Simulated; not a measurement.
# Calculated records

### Random rock-salt alloy of NbC and TiC (64 atoms): support functions against a reference

The cell holds 64 atoms: 28 Nb, 32 C and 4 Ti. Its edges and angles: a = 8.905 Å, b = 8.905 Å, c = 8.905 Å, α = 90.0°, β = 90.0°, γ = 90.0°. It derives from NbC (rock-salt) and TiC, repeated 2×2×2. rock-salt NbC, 2 x 2 x 2 conventional cells, 4 of 32 Nb sites given to Ti at random (x = 0.125), lattice by Vegard's rule (a = 4.452 A); not relaxed, displaced by a Gaussian of 0.02 A.

| Quantity | Value |
| --- | --- |
| method | Kohn-Sham DFT, PBE, PAW (set soft_2), plane waves (and 1 further level or step) |
| program | unnamed code |
| settings of one run | cutoff 420 eV, 2×2×2 k-mesh, Gaussian occupations, smearing width 0.05 eV |
| cost | 5 runs, 11 min in all on 4 threads of Intel Xeon Platinum 8488C (Sapphire Rapids), shared host (the runs of this entry) |
| notes | The geometry was built by rule, was displaced at random and isn’t relaxed at this level: its force components are 0.31 eV/Å r.m.s. The host structure and its lattice constant were typed by rule, without a check against the phase diagram. |
| free energy per atom | -2273.8751 eV/atom |
| density | 7.472 g/cm³ |
| pressure | 4.217 GPa |
| r.m.s. force component | 0.3094 eV/Å |
| wall time of the 4 DFT runs | 11 min |

Against plane waves at 420 eV, the forces differ by 0.73 meV/Å (0.24 %) with support functions low. At 64 atoms the run with support functions low takes roughly 3.3 times the time of plane waves (whose run also made extra analyses, so the like-for-like ratio is larger), in 10 SCF cycles against 7.

[Hosts, paths, dates, database ids (printed as entryN), source tags and the programs' standing remarks are cut or masked in the printed files.]
